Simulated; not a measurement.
**Ni(111) / 6.5 Å vacuum / Ni(111) under bias**

Aim: the current through Ni(111) / 6.5 Å vacuum / Ni(111) against voltage, with the density solved under bias.

Main program and level: unnamed code; plane-wave DFT, PBE, PAW files, collinear spin; density and current solved under bias between two reservoirs (Landauer), atoms on ideal sites.

## (1) The starting structure

The cell holds 24 atoms: 24 Ni. Cell: a = 2.492 Å, b = 2.492 Å, c = 65.261 Å, α = 90.0°, β = 90.0°, γ = 120.0°. It derives from Ni. Regions: left lead, 12 atoms (12 Ni); right lead, 12 atoms (12 Ni). Vacuum lies along c.

## (2) Parallel moments

The density is solved on a 9×9 mesh with one point along the slab's normal, since vacuum closes the cell; the transmission takes a finer 24×24 mesh, because tunnelling weighs small parts of the zone. The current is taken at 300 K, and the energy step of 0.036 eV resolves that Fermi function; the density is filled with the wider smearing of 0.1 eV, which the coarser mesh needs. The outer part of each lead acts as a reservoir.

Contents of input.yaml:

```yaml
crystal:
  lattice:
    - [2.4918442969, 0.0, 0.0]
    - [-1.2459221485, 2.1580004634, 0.0]
    - [0.0, 0.0, 65.2608116697]
  atoms:
    - { symbol: Ni, position: [0.0, 0.0, 0.1072619206], spin: 1.0 }
    - { symbol: Ni, position: [0.3333333333, 0.6666666667, 0.1384380935], spin: 1.0 }
    - { symbol: Ni, position: [0.6666666667, 0.3333333333, 0.1696142664], spin: 1.0 }
    - { symbol: Ni, position: [0.0, 0.0, 0.2007904393], spin: 1.0 }
    - { symbol: Ni, position: [0.3333333333, 0.6666666667, 0.2319666122], spin: 1.0 }
    - { symbol: Ni, position: [0.6666666667, 0.3333333333, 0.2631427851], spin: 1.0 }
    - { symbol: Ni, position: [0.0, 0.0, 0.294318958], spin: 1.0 }
    - { symbol: Ni, position: [0.3333333333, 0.6666666667, 0.325495131], spin: 1.0 }
    - { symbol: Ni, position: [0.6666666667, 0.3333333333, 0.3566713039], spin: 1.0 }
    - { symbol: Ni, position: [0.0, 0.0, 0.3878474768], spin: 1.0 }
    - { symbol: Ni, position: [0.3333333333, 0.6666666667, 0.4190236497], spin: 1.0 }
    - { symbol: Ni, position: [0.6666666667, 0.3333333333, 0.4501998226], spin: 1.0 }
    - { symbol: Ni, position: [0.3333333333, 0.6666666667, 0.5498001774], spin: 1.0 }
    - { symbol: Ni, position: [0.6666666667, 0.3333333333, 0.5809763503], spin: 1.0 }
    - { symbol: Ni, position: [0.0, 0.0, 0.6121525232], spin: 1.0 }
    - { symbol: Ni, position: [0.3333333333, 0.6666666667, 0.6433286961], spin: 1.0 }
    - { symbol: Ni, position: [0.6666666667, 0.3333333333, 0.674504869], spin: 1.0 }
    - { symbol: Ni, position: [0.0, 0.0, 0.705681042], spin: 1.0 }
    - { symbol: Ni, position: [0.3333333333, 0.6666666667, 0.7368572149], spin: 1.0 }
    - { symbol: Ni, position: [0.6666666667, 0.3333333333, 0.7680333878], spin: 1.0 }
    - { symbol: Ni, position: [0.0, 0.0, 0.7992095607], spin: 1.0 }
    - { symbol: Ni, position: [0.3333333333, 0.6666666667, 0.8303857336], spin: 1.0 }
    - { symbol: Ni, position: [0.6666666667, 0.3333333333, 0.8615619065], spin: 1.0 }
    - { symbol: Ni, position: [0.0, 0.0, 0.8927380794], spin: 1.0 }
magnetization:
  spin_polarized: true
kpoints:
  mp_grid: { grid: [9, 9, 1] }
hamiltonian:
  xc: pbe
scf:
  occupations: { method: fermi_dirac, width: 0.1 }
  max_iter: 80
output:
  current_voltage:
    leads: [[5, 6], [17, 18]]
    bias: [0.2, 0.5, 1.0]
    kmesh: [24, 24]
    de: 0.036
    electrode_ends: [11, 12]
  write_potential: true
  write_density: true
  volumetric_format: npy
```

The run is started by

```bash
> dft run input.yaml --threads 4 --pin off --max-ram 15360MiB --backend cpu --events-out ev --progress --plain --runs-dir out
```

Numbers of over 12 decimals in the logs are rounded to 6 here.

The log of the run:

```text
Engine: dft, aarch64-unknown-linux-gnu
Pseudopotentials: kind: paw
Pseudopotential: Ni, paw, valence charge 18, recommended cutoff 420 eV (normal), Ni.paw
Functional definition: PBE
  parameter kappa = 0.804
  parameter beta = 0.066725
  exchange = pbe_x(kappa = kappa, mu = beta*pi^2/3)
  correlation = pbe_c(beta = beta)
Crystal: 24 atoms, lattice volume = 350.934 Å³
Basis set: ecut = 420 eV, 6621 PW (Γ)
Bands: 274, of which v1, the nominal top of the filled ones, is band 216 counted from 1 (215 counted from 0)
Symmetry: 12 space group operations
Space group: P-3m1 (ITA 164), of the structure as read, at distance tolerance 7.1e-5 Å
Magnetic group: BNS 164.85 (UNI 1315), of the structure as read, at distance tolerance 7.1e-5 Å
k-points: 12 of 81
Non-local potential: Ni, projectors of the file, l = 0: 3, l = 1: 2, l = 2: 3, l = 3: 1
PAW form: soft (Blöchl's): semilocal exchange-correlation on the pseudo side does not see the compensation charge
PAW one-centre angular grid: Ni, 590 points (default); XC on 64 Gauss nodes
Initial density: superposition of atomic densities (neutral atoms: chi_scale 0, normalization atom)
Starting moments: Σ|m| = 24 μB on 24 of 24 sites
Initial wavefunctions: pseudopotential atomic-orbital guess
Functional: x = pbe(κ = 0.804, μ = 0.219515), c = pbe(β = 0.066725)
SCF iter   1: F=—  HF=-140132.009474 eV  |F-HF|=—  |Δ(HF+E_count)|=         —  Δρ=4.11e-2 (↑2.63e-2 ↓4.11e-2)  dr2=2.08e1  dr2_m=4.17e-1  M=21.252 μB ∫|m|=22.538 μB  β_m=0.30  ethr=3.10e-3  ⟨swp⟩=6.1  Hψ=24395  notcnv=0  defer=583
Mixer restart at iter 1: flushing history
preconditioner: auto → LDOS  [metal: Δε(μ)=0.012 eV  Ē_g=8.631 eV  σ=0.100 eV  W_gap=0.03  n_scr=58 (ndim 8)  ℏωp=30.7 eV  f_vac=0.230  D(μ)=39.48/eV (n_scr^D=518)]
spin=Collinear: LDOS preconditioning applied to the charge; magnetization (m = ρ↑ − ρ↓) channel mixes plain (no charge-response kernel on spin).
SCF iter   2: F=—  HF=-140131.987908 eV  |F-HF|=—  |Δ(HF+E_count)|=   2.16e-2  Δρ=2.52e-2 (↑1.30e-2 ↓2.52e-2)  dr2=2.32e0  dr2_m=3.58e-1  M=18.722 μB ∫|m|=20.312 μB  β_m=0.28  ethr=3.10e-3  ⟨swp⟩=2.2  Hψ=10453  notcnv=0  defer=721
SCF iter   3: F=—  HF=-140138.274372 eV  |F-HF|=—  |Δ(HF+E_count)|=    6.29e0  Δρ=1.83e-2 (↑8.05e-3 ↓1.83e-2)  dr2=6.86e-1  dr2_m=3.76e-1  M=18.126 μB ∫|m|=19.856 μB  β_m=0.39  ethr=5.37e-4  ⟨swp⟩=2.4  Hψ=10279  notcnv=0  defer=725
SCF iter   4: F=—  HF=-140146.173852 eV  |F-HF|=—  |Δ(HF+E_count)|=    7.90e0  Δρ=2.25e-2 (↑6.01e-3 ↓2.25e-2)  dr2=9.64e-1  dr2_m=4.75e-1  M=16.475 μB ∫|m|=18.458 μB  β_m=0.81  ethr=1.59e-4  ⟨swp⟩=2.1  Hψ=9880  notcnv=0  defer=737
SCF iter   5: F=-140140.148309 eV  HF=-140149.504236 eV  |F-HF|=9.36e0  |Δ(HF+E_count)|=    3.33e0  Δρ=3.50e-2 (↑2.89e-2 ↓3.50e-2)  dr2=1.00e1  dr2_m=6.36e-2  M=17.706 μB ∫|m|=19.513 μB  β_m=0.09  ethr=1.59e-4  ⟨swp⟩=3.0  Hψ=13692  notcnv=0  defer=739  recentre
SCF iter   6: F=-140150.443312 eV  HF=-140147.023977 eV  |F-HF|=3.42e0  |Δ(HF+E_count)|=    2.48e0  Δρ=9.68e-3 (↑6.72e-3 ↓9.68e-3)  dr2=2.57e-1  dr2_m=1.86e-1  M=16.506 μB ∫|m|=18.464 μB  β_m=0.29  ethr=1.59e-4  ⟨swp⟩=2.7  Hψ=13737  notcnv=0  defer=747
SCF iter   7: F=-140151.199520 eV  HF=-140151.354584 eV  |F-HF|=1.55e-1  |Δ(HF+E_count)|=    4.33e0  Δρ=1.88e-3 (↑1.42e-3 ↓1.88e-3)  dr2=1.64e-1  dr2_m=2.26e-3  M=14.440 μB ∫|m|=16.673 μB  β_m=0.33  ethr=5.96e-5  ⟨swp⟩=3.1  Hψ=13700  notcnv=0  defer=747
SCF iter   8: F=-140151.335324 eV  HF=-140151.299789 eV  |F-HF|=3.55e-2  |Δ(HF+E_count)|=   5.48e-2  Δρ=1.75e-3 (↑1.16e-3 ↓1.75e-3)  dr2=1.64e-2  dr2_m=3.81e-3  M=14.153 μB ∫|m|=16.451 μB  β_m=0.39  ethr=3.80e-5  ⟨swp⟩=1.6  Hψ=7681  notcnv=0  defer=747
SCF iter   9: F=-140151.355705 eV  HF=-140151.354434 eV  |F-HF|=1.27e-3  |Δ(HF+E_count)|=   5.46e-2  Δρ=1.11e-3 (↑6.31e-4 ↓1.11e-3)  dr2=1.32e-3  dr2_m=2.26e-3  M=14.381 μB ∫|m|=16.634 μB  β_m=0.40  ethr=3.79e-6  ⟨swp⟩=3.1  Hψ=13069  notcnv=0  defer=752
SCF iter  10: F=-140151.356364 eV  HF=-140151.356248 eV  |F-HF|=1.16e-4  |Δ(HF+E_count)|=   1.81e-3  Δρ=3.58e-4 (↑3.58e-4 ↓3.44e-4)  dr2=9.00e-5  dr2_m=3.72e-4  M=14.350 μB ∫|m|=16.597 μB  β_m=0.62  ethr=3.05e-7  ⟨swp⟩=2.4  Hψ=10077  notcnv=0  defer=752
SCF iter  11: F=-140151.356321 eV  HF=-140151.356434 eV  |F-HF|=1.13e-4  |Δ(HF+E_count)|=   1.86e-4  Δρ=2.41e-4 (↑1.02e-4 ↓2.41e-4)  dr2=1.93e-4  dr2_m=5.75e-5  M=14.330 μB ∫|m|=16.569 μB  β_m=0.69  ethr=2.08e-8  ⟨swp⟩=2.9  Hψ=12776  notcnv=0  defer=753
SCF iter  12: F=-140151.356378 eV  HF=-140151.356454 eV  |F-HF|=7.61e-5  |Δ(HF+E_count)|=   2.03e-5  Δρ=1.54e-4 (↑7.26e-5 ↓1.54e-4)  dr2=9.97e-5  dr2_m=2.17e-5  M=14.338 μB ∫|m|=16.576 μB  β_m=0.62  ethr=2.08e-8  ⟨swp⟩=2.2  Hψ=11499  notcnv=0  defer=753
SCF iter  13: F=-140151.356423 eV  HF=-140151.356444 eV  |F-HF|=2.12e-5  |Δ(HF+E_count)|=   1.03e-5  Δρ=9.26e-5 (↑4.96e-5 ↓9.26e-5)  dr2=3.62e-5  dr2_m=1.28e-5  M=14.337 μB ∫|m|=16.575 μB  β_m=0.58  ethr=2.08e-8  ⟨swp⟩=2.0  Hψ=9222  notcnv=0  defer=753
SCF iter  14: F=-140151.356452 eV  HF=-140151.356453 eV  |F-HF|=1.10e-6  |Δ(HF+E_count)|=   8.51e-6  Δρ=3.61e-5 (↑9.67e-6 ↓3.61e-5)  dr2=4.75e-6  dr2_m=1.20e-6  M=14.335 μB ∫|m|=16.571 μB  β_m=0.66  ethr=8.38e-9  ⟨swp⟩=1.8  Hψ=7625  notcnv=0  defer=753
SCF iter  15: F=-140151.356454 eV  HF=-140151.356455 eV  |F-HF|=6.30e-7  |Δ(HF+E_count)|=   2.07e-6  Δρ=1.08e-5 (↑6.10e-6 ↓1.08e-5)  dr2=7.48e-7  dr2_m=8.83e-8  M=14.334 μB ∫|m|=16.570 μB  β_m=0.68  ethr=1.10e-9  ⟨swp⟩=2.5  Hψ=11417  notcnv=0  defer=753
SCF iter  16: F=-140151.356455 eV  HF=-140151.356455 eV  |F-HF|=1.96e-7  |Δ(HF+E_count)|=   1.35e-7  Δρ=9.43e-6 (↑5.54e-6 ↓9.43e-6)  dr2=3.97e-7  dr2_m=3.28e-8  M=14.333 μB ∫|m|=16.570 μB  β_m=0.67  ethr=1.73e-10  ⟨swp⟩=2.2  Hψ=9444  notcnv=0  defer=753
SCF iter  17: F=-140151.356455 eV  HF=-140151.356455 eV  |F-HF|=4.16e-8  |Δ(HF+E_count)|=   4.58e-8  Δρ=3.09e-6 (↑9.77e-7 ↓3.09e-6)  dr2=5.33e-8  dr2_m=1.01e-8  M=14.333 μB ∫|m|=16.570 μB  β_m=0.82  ethr=9.19e-11  ⟨swp⟩=2.0  Hψ=9222  notcnv=0  defer=753
SCF iter  18: F=-140151.356455 eV  HF=-140151.356455 eV  |F-HF|=1.59e-7  |Δ(HF+E_count)|=   2.00e-8  Δρ=3.75e-6 (↑2.06e-6 ↓3.75e-6)  dr2=1.60e-7  dr2_m=2.99e-9  M=14.333 μB ∫|m|=16.570 μB  β_m=0.61  ethr=1.23e-11  ⟨swp⟩=2.8  Hψ=12837  notcnv=0  defer=753
SCF iter  19: F=-140151.356455 eV  HF=-140151.356455 eV  |F-HF|=3.62e-8  |Δ(HF+E_count)|=   6.46e-9  Δρ=1.17e-6 (↑3.80e-7 ↓1.17e-6)  dr2=3.72e-8  dr2_m=6.53e-10  M=14.333 μB ∫|m|=16.570 μB  ethr=1.23e-11  ⟨swp⟩=12.4  Hψ=35269  notcnv=0
SCF 1 converged in 19 iterations: F = -140151.356455 eV  dr2 = 3.72e-8
  greatest PAW one-centre occupation: 1.001 electrons in one spin orbital (limit 2), on the Ni atom at site 12 (counted from 0), in its partial waves of l = 1
at 1 of the mixer's solves, the last at iteration 4, it left a direction of its history that read negative out of its fit and stepped the other way along it
bias +0 V, iteration  1: dr2 1.10e-1 eV, mean Fermi level 12.2612 eV
bias +0 V, iteration  2: dr2 4.30e-2 eV, mean Fermi level 12.2621 eV
bias +0 V, iteration  3: dr2 4.30e-3 eV, mean Fermi level 12.2599 eV
bias +0 V, iteration  4: dr2 1.19e-2 eV, mean Fermi level 12.2637 eV
bias +0 V, iteration  5: dr2 2.15e-2 eV, mean Fermi level 12.2605 eV
bias +0 V, iteration  6: dr2 9.67e-4 eV, mean Fermi level 12.2640 eV
bias +0 V, iteration  7: dr2 2.92e-4 eV, mean Fermi level 12.2619 eV
bias +0 V, iteration  8: dr2 7.49e-4 eV, mean Fermi level 12.2628 eV
bias +0 V, iteration  9: dr2 2.07e-4 eV, mean Fermi level 12.2616 eV
bias +0 V, iteration 10: dr2 5.73e-4 eV, mean Fermi level 12.2624 eV
bias +0 V, iteration 11: dr2 3.56e-4 eV, mean Fermi level 12.2616 eV
bias +0 V, iteration 12: dr2 4.76e-5 eV, mean Fermi level 12.2621 eV
bias +0 V, iteration 13: dr2 1.11e-5 eV, mean Fermi level 12.2617 eV
bias +0 V, iteration 14: dr2 1.66e-5 eV, mean Fermi level 12.2617 eV
bias +0 V, iteration 15: dr2 1.92e-5 eV, mean Fermi level 12.2617 eV
bias +0 V, iteration 16: dr2 3.76e-6 eV, mean Fermi level 12.2616 eV
bias +0 V, iteration 17: dr2 1.13e-6 eV, mean Fermi level 12.2618 eV
bias +0 V, iteration 18: dr2 4.66e-7 eV, mean Fermi level 12.2617 eV
bias +0 V, iteration 19: dr2 4.19e-7 eV, mean Fermi level 12.2617 eV
bias +0 V, iteration 20: dr2 2.67e-7 eV, mean Fermi level 12.2617 eV
bias +0 V, iteration 21: dr2 1.25e-7 eV, mean Fermi level 12.2617 eV
bias +0 V, iteration 22: dr2 3.18e-8 eV, mean Fermi level 12.2617 eV
bias +0.2 V, iteration  1: dr2 5.50e2 eV, mean Fermi level 12.2595 eV
bias +0.2 V, iteration  2: dr2 3.37e2 eV, mean Fermi level 12.2611 eV
bias +0.2 V, iteration  3: dr2 5.34e0 eV, mean Fermi level 12.2598 eV
bias +0.2 V, iteration  4: dr2 1.68e0 eV, mean Fermi level 12.2553 eV
bias +0.2 V, iteration  5: dr2 1.45e0 eV, mean Fermi level 12.2663 eV
bias +0.2 V, iteration  6: dr2 6.36e-1 eV, mean Fermi level 12.2622 eV
bias +0.2 V, iteration  7: dr2 2.11e-2 eV, mean Fermi level 12.2623 eV
bias +0.2 V, iteration  8: dr2 1.14e-1 eV, mean Fermi level 12.2604 eV
bias +0.2 V, iteration  9: dr2 1.13e-2 eV, mean Fermi level 12.2643 eV
bias +0.2 V, iteration 10: dr2 3.56e-3 eV, mean Fermi level 12.2608 eV
bias +0.2 V, iteration 11: dr2 1.93e-3 eV, mean Fermi level 12.2616 eV
bias +0.2 V, iteration 12: dr2 7.50e-4 eV, mean Fermi level 12.2611 eV
bias +0.2 V, iteration 13: dr2 1.17e-3 eV, mean Fermi level 12.2615 eV
bias +0.2 V, iteration 14: dr2 1.12e-3 eV, mean Fermi level 12.2617 eV
bias +0.2 V, iteration 15: dr2 7.50e-4 eV, mean Fermi level 12.2615 eV
bias +0.2 V, iteration 16: dr2 1.08e-4 eV, mean Fermi level 12.2617 eV
bias +0.2 V, iteration 17: dr2 4.07e-5 eV, mean Fermi level 12.2616 eV
bias +0.2 V, iteration 18: dr2 9.91e-5 eV, mean Fermi level 12.2617 eV
[...]
bias +1 V, iteration  5: dr2 8.01e-5 eV, mean Fermi level 12.2610 eV
bias +1 V, iteration  6: dr2 1.28e-4 eV, mean Fermi level 12.2611 eV
bias +1 V, iteration  7: dr2 4.23e-6 eV, mean Fermi level 12.2610 eV
bias +1 V, iteration  8: dr2 1.04e-5 eV, mean Fermi level 12.2610 eV
bias +1 V, iteration  9: dr2 5.44e-6 eV, mean Fermi level 12.2610 eV
bias +1 V, iteration 10: dr2 5.33e-6 eV, mean Fermi level 12.2610 eV
bias +1 V, iteration 11: dr2 6.15e-6 eV, mean Fermi level 12.2610 eV
bias +1 V, iteration 12: dr2 2.76e-6 eV, mean Fermi level 12.2610 eV
bias +1 V, iteration 13: dr2 1.72e-7 eV, mean Fermi level 12.2610 eV
bias +1 V, iteration 14: dr2 4.54e-7 eV, mean Fermi level 12.2610 eV
bias +1 V, iteration 15: dr2 1.20e-7 eV, mean Fermi level 12.2610 eV
bias +1 V, iteration 16: dr2 7.07e-8 eV, mean Fermi level 12.2610 eV
transmission: 422 of 4148 steps passed
transmission: 830 of 4148 steps passed
[...]
transmission: 4148 of 4148 steps passed
WARN: The output density's exchange-correlation potential varies sharply where the density is thin. Do not read a vacuum level from v_tot or v_xc, or from such a field of the output density. On a cell that repeats whose density bears no net charge and no dipole along the vacuum's axis use v_es (v_loc + v_h of the components); under efield.dipole_correction with no amplitude use v_es + v_field, which holds any externa [...]
SCF converged after 19 iterations
Magnetization: 14.3332 μB (223.1666 up, 208.8334 down)
Absolute magnetization: 16.5884 μB (∫|ρ↑−ρ↓|, with the PAW one-centre terms)
Spin contamination: 0.1785 ħ² per cell (⟨S²⟩ above its minimum at these occupations)
Per-site moments (μB) at R_I (Å): [(0.675081, 1.027886), (0.668675, 1.027886), (0.626915, 1.027886), (0.612665, 1.027886), (0.615714, 1.027886), (0.618299, 1.027886), (0.618313, 1.027886), (0.615735, 1.027886), (0.612651, 1.027886), (0.626842, 1.027886), (0.668552, 1.027886), (0.674852, 1.027886), (0.674852, 1.027886), (0.668552, 1.027886), (0.626842, 1.027886), (0.612651, 1.027886), (0.615735, 1.027886), (0.618313, 1.027886), (0.618299, 1.027886), (0.615714, 1.027886), (0.612665, 1.027886), (0.626915, 1.027886), (0.668675, 1.027886), (0.675081, 1.027886)]
Free energy (F): -140151.356455 eV
Harris-Foulkes:  -140151.356455 eV  (|F-HF|=3.62e-8)
Internal energy: -140150.016784 eV  (E = F + TS)
E sigma→0 (E₀):  -140150.686619 eV
Entropy (-TS):   -1.339671 eV (-55.820 meV/atom)
Fermi energy:    12.259464 eV
--- Per-component energies (eV) ---
  E_band       = -9343.979192
  E_kinetic    = 6763.864045
  E_local      = -971006.280090  (includes V_loc(G=0)·N_el)
  E_nonlocal   = 15266.522613
  E_hartree    = 477433.940577
  E_xc         = -2027.859685
  E_vxc        = -2614.268504  (∫ρ·V_xc dr)
  E_paw        = -39122.323315  (= ΣΔE_a)
  E_vpaw       = -12621.636636  (= ΣTr[D̂ρ^β])
  E_aug_tail   = 0.013237  (compensation charges beyond the density's cutoff)
  E_ewald      = 372542.105834
  E_smearing   = -1.339671  (= −TS)
  E_closure    = -0.000000  (closes the sum)
  Σ components = -140151.356455   (vs F -140151.356455, Δ=0.00e0)
--- Band table (eV; the first three rows and the last of 24) ---
  k-point 0 ↑: bands = [... 212 lower, 11.2332, 11.2332, 11.2332, 11.2332, 11.3673, 11.3673, 11.3673, 11.3673, ... 54 higher]
  k-point 1 ↑: bands = [... 212 lower, 11.1696, 11.1696, 11.1705, 11.1740, 11.2604, 11.2604, 11.3463, 11.3502, ... 54 higher]
  k-point 2 ↑: bands = [... 212 lower, 11.2470, 11.2470, 11.3173, 11.3173, 11.4085, 11.4085, 11.4325, 11.4357, ... 54 higher]
  k-point 11 ↓: bands = [... 212 lower, 12.3804, 12.3804, 12.3855, 12.3855, 17.2020, 17.2020, 17.2061, 17.2061, ... 54 higher]
--- Current–voltage curve ---
  leads      : [5, 6] from 7.00 to 29.38 and [17, 18] from 35.88 to 58.26 Å, reservoirs outside 21.24 and 44.02
  electrodes : end at 29.38 and 35.88 Å
  density    : 291 bands, filled at a thermal energy of 1.000e-1 eV; current at 300 K
  bias (V)   current (A)   every other point   every other energy   edges, levels   drop (V)   electrons moved   misfit (meV)   iterations
        +0      0.0000e0            0.0000e0             0.0000e0        0.0000e0     +0.000            0.00e0           20.6   22
      +0.2     2.3611e-8           2.0346e-8            2.3609e-8      1.8976e-10     +0.200           1.57e-3           20.7   26
      +0.5     7.2755e-8           5.5192e-8            7.2823e-8       1.1293e-9     +0.499           4.26e-3           20.7   23
        +1     1.5675e-7           1.6004e-7            1.5662e-7       3.7381e-9     +0.999           8.63e-3           20.9   16
  At 0 V the conductance is 1.2351e-7 S, 2.2968e12 S/m².
```

Run time: 32 min. Hardware: 4 threads of Arm Neoverse V2, shared host; peak memory 4 GiB.

Reading the cycles: dr2 is the Hartree energy of the density residual (eV), the measure of convergence; HF is the Harris–Foulkes estimate of the energy, which meets the free energy F at convergence.

Numbers from this step:

* free energy: -140151.3565 eV
* energy at zero smearing: -140150.6866 eV
* Fermi energy: 12.26 eV
* magnetization: 14.33 μB
* absolute magnetization: 16.59 μB
* conductance at 0 V: 2.30e12 S/m²
* conductance at 0 V per cell: 0.001594 G₀
* current at 0.2 V: 2.36e-8 A
* voltage drop at 0.2 V: 0.1996 V
* current at 0.5 V: 7.28e-8 A
* voltage drop at 0.5 V: 0.4995 V
* current at 1 V: 1.57e-7 A
* voltage drop at 1 V: 0.9987 V
* cell area: 5.377 Å²
* I/V at the lowest positive bias, per cell: 0.001524 G₀

Cell area 5.377 Å². The current through one cell by bias:

```
bias (V)  I (nA)  current ampere up (nA)  current_ampere down (nA)
   0.000       0                       0                         0
   0.200    23.6                    11.6                      12.0
   0.500    72.8                    25.7                      47.1
   1.000     157                    52.4                       104
```

Curves for up to five of the biases; the window between the two Fermi levels is ±V/2. Table of transmission per spin, zone mean, spin up by energy, zero at the mean Fermi level; read off at these points:

```
energy (eV)      0 V    0.2 V    0.5 V      1 V
     -0.792        -        -        -   9.9e-4
     -0.720        -        -        -  0.00130
     -0.648        -        -        -  0.00207
     -0.540        -        -   9.5e-4  0.00132
     -0.468        -        -   8.4e-4   8.9e-4
     -0.396        -        -   8.4e-4  0.00125
     -0.324        -   8.7e-4   8.8e-4   8.7e-4
     -0.252  0.00100  0.00100   9.9e-4   9.4e-4
     -0.144  0.00123  0.00123  0.00119   9.9e-4
     -0.072  0.00143  0.00142  0.00102  0.00106
      0.000  0.00166  0.00162  0.00116  0.00122
      0.072  0.00191  0.00132  0.00134  0.00142
      0.108  0.00200  0.00142  0.00144  0.00152
      0.144  0.00193  0.00153  0.00156  0.00143
      0.252  0.00193  0.00194  0.00200  0.00160
      0.324        -  0.00231  0.00241  0.00169
      0.396        -        -  0.00218  0.00150
      0.468        -        -  0.00241  0.00173
      0.540        -        -  0.00297  0.00203
      0.648        -        -        -  0.00270
      0.720        -        -        -  0.00349
      0.792        -        -        -  0.00199
```

Curves for up to five of the biases; the window between the two Fermi levels is ±V/2. Transmission per spin, zone mean, spin down against energy, zero at the mean Fermi level; read off at these points:

```
energy (eV)      0 V    0.2 V    0.5 V      1 V
     -0.792        -        -        -  0.00199
     -0.684        -        -        -   5.4e-4
     -0.576        -        -        -  0.00178
     -0.468        -        -  0.00234  0.00295
     -0.324        -  0.00233  0.00255  0.00330
     -0.216  0.00248  0.00374  0.00195  0.00340
     -0.108  0.00163  0.00169  0.00643  0.00453
      0.000  0.00150  0.00157  0.00191  0.00212
      0.108  0.00168  0.00147  0.00170  0.00179
      0.216  0.00152  0.00173  0.00191  0.00189
      0.324        -  0.00201  0.00165  0.00203
      0.468        -        -  0.00186  0.00229
      0.576        -        -        -  0.00240
      0.684        -        -        -  0.00181
      0.792        -        -        -  0.00224
```

(Part 1 of 3 ends here.)

[Logs are printed without paths, hosts, clocks, repeated set-up lines and the standing remarks that a program may print on its own settings, such as how far it seeks lower states.]

[Hosts, paths, dates, database ids (printed as entryN), source tags and the programs' standing remarks are cut or masked in the printed files.]
